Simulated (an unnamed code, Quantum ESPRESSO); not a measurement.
# Mode couplings of LaS (Fm-3m) in a second program, part 2 of 5

Each step names its level of theory.

So far. Step 2 (Relaxation): The largest force is now zero by symmetry and the largest stress component 0.0031 GPa. Step 3 (Ground state with pw.x): With these potentials, mesh and smearing the cell is at -0.077 GPa. The relaxed cell has a = 5.806 Å (conventional setting).

### 4. Second program, linear response: cold smearing of 0.2 eV

Level of this step: DFT PBEsol, scalar-relativistic, plane waves, GBRV ultrasoft pseudopotentials (Quantum ESPRESSO).

ph.x gives each mode's frequency and linewidth; λ of a mode follows from Gaussian double-delta sums over the k mesh, here at four widths.

Input file ph.in:

```
phonons and couplings
 &inputph
    prefix='x',
    outdir='./tmp',
    tr2_ph=1.0d-15,
    fildyn='x.dyn',
    fildvscf='dvscf',
    ldisp=.true.,
    nq1=2,
    nq2=2,
    nq3=2,
    electron_phonon='simple',
    el_ph_ngauss=0,
    el_ph_sigma=0.00734986,
    el_ph_nsigma=4,
    alpha_mix(1)=0.5,
    amass(1)=138.9055,
    amass(2)=32.06,
 /
```

Launch:

```
$ OMP_NUM_THREADS=1 mpirun -n 4 ph.x -nk 4 -in ph.in > ph.x.log
```

The program printed:

```text
[banner, memory and clock lines left out]
Program PHONON v.7.5

     ./tmp/x.save/

     IMPORTANT: XC functional enforced from input :
     Exchange-correlation= PBESOL
                           (   1   4  10   8   0   0   0)
     Any further DFT definition will be discarded
     Please, verify this is what you really want

     G-vector sticks info

     negative rho (up, down):  5.061E-02 0.000E+00
     Reading collected, re-writing distributed wavefunctions in ./tmp/

     Dynamical matrices for ( 2, 2, 2)  uniform grid of q-points
     (   3 q-points):
       N         xq(1)         xq(2)         xq(3)
       1   0.000000000   0.000000000   0.000000000
       2  -0.353553391  -0.353553391   0.353553391
       3  -0.707106781   0.000000000   0.000000000

     Number and degeneracy of irreps per q-point
       N         xq(1)         xq(2)         xq(3)   N irreps
       1   0.000000000   0.000000000   0.000000000       2
        3   3
       2  -0.353553391  -0.353553391   0.353553391       4
        1   2   1   2
       3  -0.707106781   0.000000000   0.000000000       4
        1   1   2   2

     Saving dvscf to file. Distribute only q points, not irreducible representations.

     Calculation of q =    0.0000000   0.0000000   0.0000000

     phonons and couplings

     bravais-lattice index     =            0
     lattice parameter (alat)  =       7.7577  a.u.
     unit-cell volume          =     330.1340 (a.u.)^3
     number of atoms/cell      =            2
     number of atomic types    =            2
     kinetic-energy cut-off    =      45.0000  Ry
     charge density cut-off    =     360.0000  Ry
     convergence threshold     =      1.0E-15
     beta                      =       0.5000
     number of iterations used =            4
     Exchange-correlation= PBESOL
                           (   1   4  10   8   0   0   0)

     celldm(1)=    7.75774  celldm(2)=    0.00000  celldm(3)=    0.00000
     celldm(4)=    0.00000  celldm(5)=    0.00000  celldm(6)=    0.00000

     crystal axes: (cart. coord. in units of alat)
               a(1) = (  0.0000  0.7071  0.7071 )
               a(2) = (  0.7071  0.0000  0.7071 )
               a(3) = (  0.7071  0.7071  0.0000 )

     reciprocal axes: (cart. coord. in units 2 pi/alat)
               b(1) = ( -0.7071  0.7071  0.7071 )
               b(2) = (  0.7071 -0.7071  0.7071 )
               b(3) = (  0.7071  0.7071 -0.7071 )

     Atoms inside the unit cell:

     Cartesian axes

     site n.  atom      mass           positions (alat units)
        1  La    138.9055   tau(    1) = (    0.00000    0.00000    0.00000  )
        2  S      32.0600   tau(    2) = (    0.70711    0.70711    0.70711  )

     Computing dynamical matrix for
                    q = (   0.0000000   0.0000000   0.0000000 )

     49 Sym.Ops. (with q -> -q+G )

     G cutoff =  548.7986  (  38157 G-vectors)     FFT grid: ( 48, 48, 48)
     G cutoff =  274.3993  (  13539 G-vectors)  smooth grid: ( 36, 36, 36)

     number of k points=    16  Marzari-Vanderbilt smearing, width (Ry)=  0.0147

     PseudoPot. # 1 for La read from file:
     ./pseudo/La.upf
     Pseudo is Ultrasoft + core correction, Zval = 11.0
     Using radial grid of  995 points,  8 beta functions with:
                l(1) =   0
                l(2) =   0
                l(3) =   1
                l(4) =   1
                l(5) =   2
                l(6) =   2
                l(7) =   3
                l(8) =   3
     Q(r) pseudized with  8 coefficients,  rinner =    1.700   1.700   1.700
                                                       1.700   1.700   1.700
                                                       1.700

     PseudoPot. # 2 for S  read from file:
     ./pseudo/S.upf
     Pseudo is Ultrasoft + core correction, Zval =  6.0
     Using radial grid of  907 points,  6 beta functions with:
                l(1) =   0
                l(2) =   0
                l(3) =   1
                l(4) =   1
                l(5) =   2
                l(6) =   2
     Q(r) pseudized with  8 coefficients,  rinner =    1.300   1.300   1.300
                                                       1.300   1.300

     Mode symmetry, O_h (m-3m)  point group:

     Atomic displacements:
     There are    2 irreducible representations

     Representation     1      3 modes -  To be done

     Representation     2      3 modes -  To be done

     Alpha used in Ewald sum =   2.8000

     negative rho (up, down):  5.061E-02 0.000E+00

     Representation #   1 modes #   1   2   3

     Self-consistent Calculation

     Pert. #  1: Fermi energy shift (Ry) =     7.7548E-26    -2.8839E-36
     Pert. #  2: Fermi energy shift (Ry) =     0.0000E+00     0.0000E+00
     Pert. #  3: Fermi energy shift (Ry) =     2.5849E-26     8.7770E-37

      thresh= 1.000E-02 alpha_mix =  0.500 |ddv_scf|^2 =  1.196E-07

     Pert. #  1: Fermi energy shift (Ry) =    -1.7922E-24     3.6734E-40
     Pert. #  2: Fermi energy shift (Ry) =    -2.7573E-25     3.6734E-40
     Pert. #  3: Fermi energy shift (Ry) =    -1.1029E-24     1.2245E-40

      thresh= 3.458E-05 alpha_mix =  0.500 |ddv_scf|^2 =  2.106E-09

     Pert. #  1: Fermi energy shift (Ry) =     2.5849E-26     1.1020E-39
     Pert. #  2: Fermi energy shift (Ry) =     4.3082E-26    -6.1224E-41
     Pert. #  3: Fermi energy shift (Ry) =     3.4466E-26    -2.4489E-40

      thresh= 4.589E-06 alpha_mix =  0.500 |ddv_scf|^2 =  3.953E-10

     Pert. #  1: Fermi energy shift (Ry) =    -5.1699E-26     6.1224E-41
     Pert. #  2: Fermi energy shift (Ry) =    -2.5849E-26     0.0000E+00
     Pert. #  3: Fermi energy shift (Ry) =    -1.7233E-26    -4.5918E-41

      thresh= 1.988E-06 alpha_mix =  0.500 |ddv_scf|^2 =  1.059E-11

     Pert. #  1: Fermi energy shift (Ry) =     2.5849E-26     1.9132E-42
     Pert. #  2: Fermi energy shift (Ry) =    -8.6165E-27     2.8699E-42
     Pert. #  3: Fermi energy shift (Ry) =     8.6165E-27    -2.8699E-42

      thresh= 3.254E-07 alpha_mix =  0.500 |ddv_scf|^2 =  1.258E-13

     Pert. #  1: Fermi energy shift (Ry) =     0.0000E+00     2.3915E-42
[...]
thresh= 3.546E-08 alpha_mix =  0.500 |ddv_scf|^2 =  3.785E-16

     End of self-consistent calculation

     Convergence has been achieved

     Representation #   2 modes #   4   5   6

     Self-consistent Calculation

[...]
thresh= 1.000E-02 alpha_mix =  0.500 |ddv_scf|^2 =  2.604E-07

[...]
thresh= 5.103E-05 alpha_mix =  0.500 |ddv_scf|^2 =  8.790E-09

[...]
thresh= 9.376E-06 alpha_mix =  0.500 |ddv_scf|^2 =  1.656E-09

[...]
k = 0.7071-0.2357-0.4714 (  1678 PWs)   bands (ev):

[...]
k = 0.0000-0.2357-0.4714 (  1678 PWs)   bands (ev):

[...]
15.2855  15.7382

          k =-0.3536 0.5893-0.1179 (  1688 PWs)   bands (ev):

[...]
14.9604  16.3556

          k =-1.0607 0.5893-0.1179 (  1688 PWs)   bands (ev):

[...]
14.9604  16.3556

          k = 0.2357-0.0000-0.7071 (  1678 PWs)   bands (ev):

   -20.8328  -5.0395  -4.8856  -4.8083  -1.2314   7.6741   8.4119   8.4664
    11.4840  13.5373  14.1141  14.1855  14.1968  14.3691  14.3836  14.8178
    15.4780  15.7607

          k =-0.4714-0.0000-0.7071 (  1678 PWs)   bands (ev):

   -20.8328  -5.0395  -4.8856  -4.8083  -1.2314   7.6741   8.4119   8.4664
    11.4840  13.5373  14.1141  14.1855  14.1968  14.3691  14.3836  14.8178
    15.4780  15.7607

          k =-0.0000-0.7071 0.2357 (  1678 PWs)   bands (ev):

   -20.8328  -5.0395  -4.8856  -4.8083  -1.2314   7.6741   8.4119   8.4664
    11.4840  13.5373  14.1141  14.1855  14.1968  14.3691  14.3836  14.8178
    15.4780  15.7607

          k =-0.7071-0.7071 0.2357 (  1680 PWs)   bands (ev):

   -20.8613  -5.1453  -4.6126  -4.6126  -1.2811   7.4777   8.7452   8.7452
    10.4800  13.8788  13.9512  14.0668  14.0668  14.3280  14.5677  14.7061
    14.7061  15.5006

     the Fermi energy is    12.2235 ev

     Writing config to output data dir ./tmp/_ph0/x.q_3/x.save/ :
     XML data file

     phonons and couplings

     bravais-lattice index     =            0
     lattice parameter (alat)  =       7.7577  a.u.
     unit-cell volume          =     330.1340 (a.u.)^3
     number of atoms/cell      =            2
     number of atomic types    =            2
     kinetic-energy cut-off    =      45.0000  Ry
     charge density cut-off    =     360.0000  Ry
     convergence threshold     =      1.0E-15
     beta                      =       0.5000
     number of iterations used =            4
     Exchange-correlation= PBESOL
                           (   1   4  10   8   0   0   0)

     celldm(1)=    7.75774  celldm(2)=    0.00000  celldm(3)=    0.00000
     celldm(4)=    0.00000  celldm(5)=    0.00000  celldm(6)=    0.00000

     crystal axes: (cart. coord. in units of alat)
               a(1) = (  0.0000  0.7071  0.7071 )
               a(2) = (  0.7071  0.0000  0.7071 )
               a(3) = (  0.7071  0.7071  0.0000 )

     reciprocal axes: (cart. coord. in units 2 pi/alat)
               b(1) = ( -0.7071  0.7071  0.7071 )
               b(2) = (  0.7071 -0.7071  0.7071 )
               b(3) = (  0.7071  0.7071 -0.7071 )

     Atoms inside the unit cell:

     Cartesian axes

     site n.  atom      mass           positions (alat units)
        1  La    138.9055   tau(    1) = (    0.00000    0.00000    0.00000  )
        2  S      32.0600   tau(    2) = (    0.70711    0.70711    0.70711  )

     Computing dynamical matrix for
                    q = (  -0.7071068   0.0000000   0.0000000 )

     17 Sym.Ops. (with q -> -q+G )

     G cutoff =  548.7986  (  38157 G-vectors)     FFT grid: ( 48, 48, 48)
     G cutoff =  274.3993  (  13539 G-vectors)  smooth grid: ( 36, 36, 36)

     number of k points=    60  Marzari-Vanderbilt smearing, width (Ry)=  0.0147

     PseudoPot. # 1 for La read from file:
     ./pseudo/La.upf
     Pseudo is Ultrasoft + core correction, Zval = 11.0
     Using radial grid of  995 points,  8 beta functions with:
[...]
l(7) =   3
                l(8) =   3
     Q(r) pseudized with  8 coefficients,  rinner =    1.700   1.700   1.700
                                                       1.700   1.700   1.700
                                                       1.700

     PseudoPot. # 2 for S  read from file:
     ./pseudo/S.upf
     Pseudo is Ultrasoft + core correction, Zval =  6.0
     Using radial grid of  907 points,  6 beta functions with:
                l(1) =   0
                l(2) =   0
                l(3) =   1
                l(4) =   1
                l(5) =   2
                l(6) =   2
     Q(r) pseudized with  8 coefficients,  rinner =    1.300   1.300   1.300
                                                       1.300   1.300

     Mode symmetry, D_4h(4/mmm) point group:

     Atomic displacements:
     There are    4 irreducible representations

     Representation     1      1 modes -  To be done

     Representation     2      1 modes -  To be done

     Representation     3      2 modes -  To be done

     Representation     4      2 modes -  To be done

     Alpha used in Ewald sum =   2.8000

     negative rho (up, down):  5.061E-02 0.000E+00

     Representation #   1 mode #   1

     Self-consistent Calculation

[...]
End of self-consistent calculation

     Convergence has been achieved

     Representation #   2 mode #   2

     Self-consistent Calculation

[...]
End of self-consistent calculation

     Convergence has been achieved

     Representation #   3 modes #   3   4

     Self-consistent Calculation

[...]
End of self-consistent calculation

     Convergence has been achieved

     Representation #   4 modes #   5   6

     Self-consistent Calculation

      thresh= 1.000E-02 alpha_mix =  0.500 |ddv_scf|^2 =  1.651E-06

      thresh= 1.285E-04 alpha_mix =  0.500 |ddv_scf|^2 =  1.092E-07

      thresh= 3.304E-05 alpha_mix =  0.500 |ddv_scf|^2 =  5.276E-09

      thresh= 7.264E-06 alpha_mix =  0.500 |ddv_scf|^2 =  1.003E-10

      thresh= 1.001E-06 alpha_mix =  0.500 |ddv_scf|^2 =  2.235E-12

      thresh= 1.495E-07 alpha_mix =  0.500 |ddv_scf|^2 =  1.998E-14

      thresh= 1.414E-08 alpha_mix =  0.500 |ddv_scf|^2 =  2.464E-15

      thresh= 4.964E-09 alpha_mix =  0.500 |ddv_scf|^2 =  1.570E-17

     End of self-consistent calculation

     Convergence has been achieved

     Number of q in the star =    3
     List of q in the star:
          1  -0.707106781  -0.000000000   0.000000000
          2   0.000000000  -0.000000000  -0.707106781
          3  -0.000000000  -0.707106781   0.000000000

     Diagonalizing the dynamical matrix

     q = (   -0.707106781   0.000000000   0.000000000 )

 **************************************************************************
     freq (    1) =       2.595471 [THz] =      86.575592 [cm-1]
     freq (    2) =       2.595471 [THz] =      86.575592 [cm-1]
     freq (    3) =       3.081889 [THz] =     102.800766 [cm-1]
     freq (    4) =       7.520960 [THz] =     250.872206 [cm-1]
     freq (    5) =       7.646469 [THz] =     255.058766 [cm-1]
     freq (    6) =       7.646469 [THz] =     255.058766 [cm-1]
 **************************************************************************

     Mode symmetry, D_4h(4/mmm) point group:

     freq (   1-   2) =         86.6  [cm-1]   --> E_u  X_5' M_5'
     freq (   3-   3) =        102.8  [cm-1]   --> A_2u X_4' M_4'
     freq (   4-   4) =        250.9  [cm-1]   --> A_2u X_4' M_4'
     freq (   5-   6) =        255.1  [cm-1]   --> E_u  X_5' M_5'

     Gaussian Broadening:   0.007 Ry, ngauss=   0
     DOS =  7.936447 states/spin/Ry/Unit Cell at Ef= 12.219687 eV
     double delta at Ef = 21.972426
[...]
Gaussian Broadening:   0.015 Ry, ngauss=   0
     DOS =  4.689903 states/spin/Ry/Unit Cell at Ef= 12.185399 eV
     double delta at Ef = 37.025106
[...]
Gaussian Broadening:   0.022 Ry, ngauss=   0
     DOS =  4.325875 states/spin/Ry/Unit Cell at Ef= 12.144774 eV
     double delta at Ef = 49.599457
[...]
lambda(    5)=  0.0139   gamma=    3.35 GHz
     lambda(    6)=  0.0139   gamma=    3.35 GHz

     Gaussian Broadening:   0.029 Ry, ngauss=   0
     DOS =  4.996612 states/spin/Ry/Unit Cell at Ef= 12.114700 eV
     double delta at Ef = 65.388554
     lambda(    1)=  0.0163   gamma=    0.52 GHz
     lambda(    2)=  0.0163   gamma=    0.52 GHz
     lambda(    3)=  0.1407   gamma=    6.38 GHz
     lambda(    4)=  0.0118   gamma=    3.18 GHz
     lambda(    5)=  0.0285   gamma=    7.95 GHz
     lambda(    6)=  0.0285   gamma=    7.95 GHz
```

Numbers from this step:

- highest frequency, solved or plainly interpolated: 268.5 cm⁻¹
- omega log against width: 15.44, 15.46, 15.63, 16.28 meV, at widths 0.1 to 0.4 eV

As ph.x prints them, no sum rule imposed; at the zone centre the sum is no linewidth. Double-delta sums:

| q1 | q2 | q3 | star | mode | omega (meV) | lambda_q, sigma 0.1 eV | lambda_q, sigma 0.2 eV | lambda_q, sigma 0.3 eV | lambda_q, sigma 0.4 eV | half width at sigma 0.2 (meV) |
| --- | --- | --- | --- | --- | --- | --- | --- | --- | --- | --- |
| 0 | 0 | 0 | 1 | 1 | -1.227 | 0 | 0 | 0 | 0 | 0 |
| 0 | 0 | 0 | 1 | 2 | -1.227 | 0 | 0 | 0 | 0 | 0 |
| 0 | 0 | 0 | 1 | 3 | -1.227 | 0 | 0 | 0 | 0 | 0 |
| 0 | 0 | 0 | 1 | 4 | 33.29 | 0 | 1.00e-4 | 7.00e-4 | 0.0017 | 8.27e-5 |
| 0 | 0 | 0 | 1 | 5 | 33.29 | 0 | 1.00e-4 | 7.00e-4 | 0.0017 | 8.27e-5 |
| 0 | 0 | 0 | 1 | 6 | 33.29 | 0 | 1.00e-4 | 7.00e-4 | 0.0017 | 8.27e-5 |
| 0 | 0 | 0.5 | 4 | 1 | 13.92 | 0 | 0.0179 | 0.0593 | 0.1259 | 0.003763 |
| 0 | 0 | 0.5 | 4 | 2 | 13.99 | 0 | 0 | 0.0018 | 0.0068 | 0 |
| 0 | 0 | 0.5 | 4 | 3 | 13.99 | 0 | 0 | 0.0018 | 0.0068 | 0 |
| 0 | 0 | 0.5 | 4 | 4 | 31.27 | 0 | 0.0019 | 0.006 | 0.0112 | 0.002026 |
| 0 | 0 | 0.5 | 4 | 5 | 31.27 | 0 | 0.0019 | 0.006 | 0.0112 | 0.002026 |
| 0 | 0 | 0.5 | 4 | 6 | 32.97 | 0 | 3.00e-4 | 0.0042 | 0.0127 | 3.31e-4 |
| 0 | 0.5 | 0.5 | 3 | 1 | 10.73 | 0 | 0.001 | 0.0108 | 0.0163 | 1.24e-4 |
| 0 | 0.5 | 0.5 | 3 | 2 | 10.73 | 0 | 0.001 | 0.0108 | 0.0163 | 1.24e-4 |
| 0 | 0.5 | 0.5 | 3 | 3 | 12.75 | 0.0274 | 0.0814 | 0.1354 | 0.1407 | 0.01431 |
| 0 | 0.5 | 0.5 | 3 | 4 | 31.1 | 0.0075 | 0.0201 | 0.0152 | 0.0118 | 0.02101 |
| 0 | 0.5 | 0.5 | 3 | 5 | 31.62 | 0 | 7.00e-4 | 0.0139 | 0.0285 | 7.86e-4 |
| 0 | 0.5 | 0.5 | 3 | 6 | 31.62 | 0 | 7.00e-4 | 0.0139 | 0.0285 | 7.86e-4 |

Mean over the q mesh without its centre; few wavevectors enter, so none of the widths can be taken as converged. Coupling constant λ, lambda against Gaussian width:

| Gaussian width (eV) | coupling constant λ, lambda |
| --- | --- |
| 0.100 | 0.0150 |
| 0.200 | 0.0575 |
| 0.300 | 0.131 |
| 0.400 | 0.203 |

λ runs from 0.0150 at 0.1 eV to 0.203 at 0.4 eV.

(Continued in part 3 of 5.)

[Logs are printed without paths, hosts, clocks, repeated set-up lines and the standing remarks that a program may print on its own settings, such as how far it seeks lower states.]

[Hosts, paths, dates, database ids (printed as entryN), source tags and the programs' standing remarks are cut or masked in the printed files.]
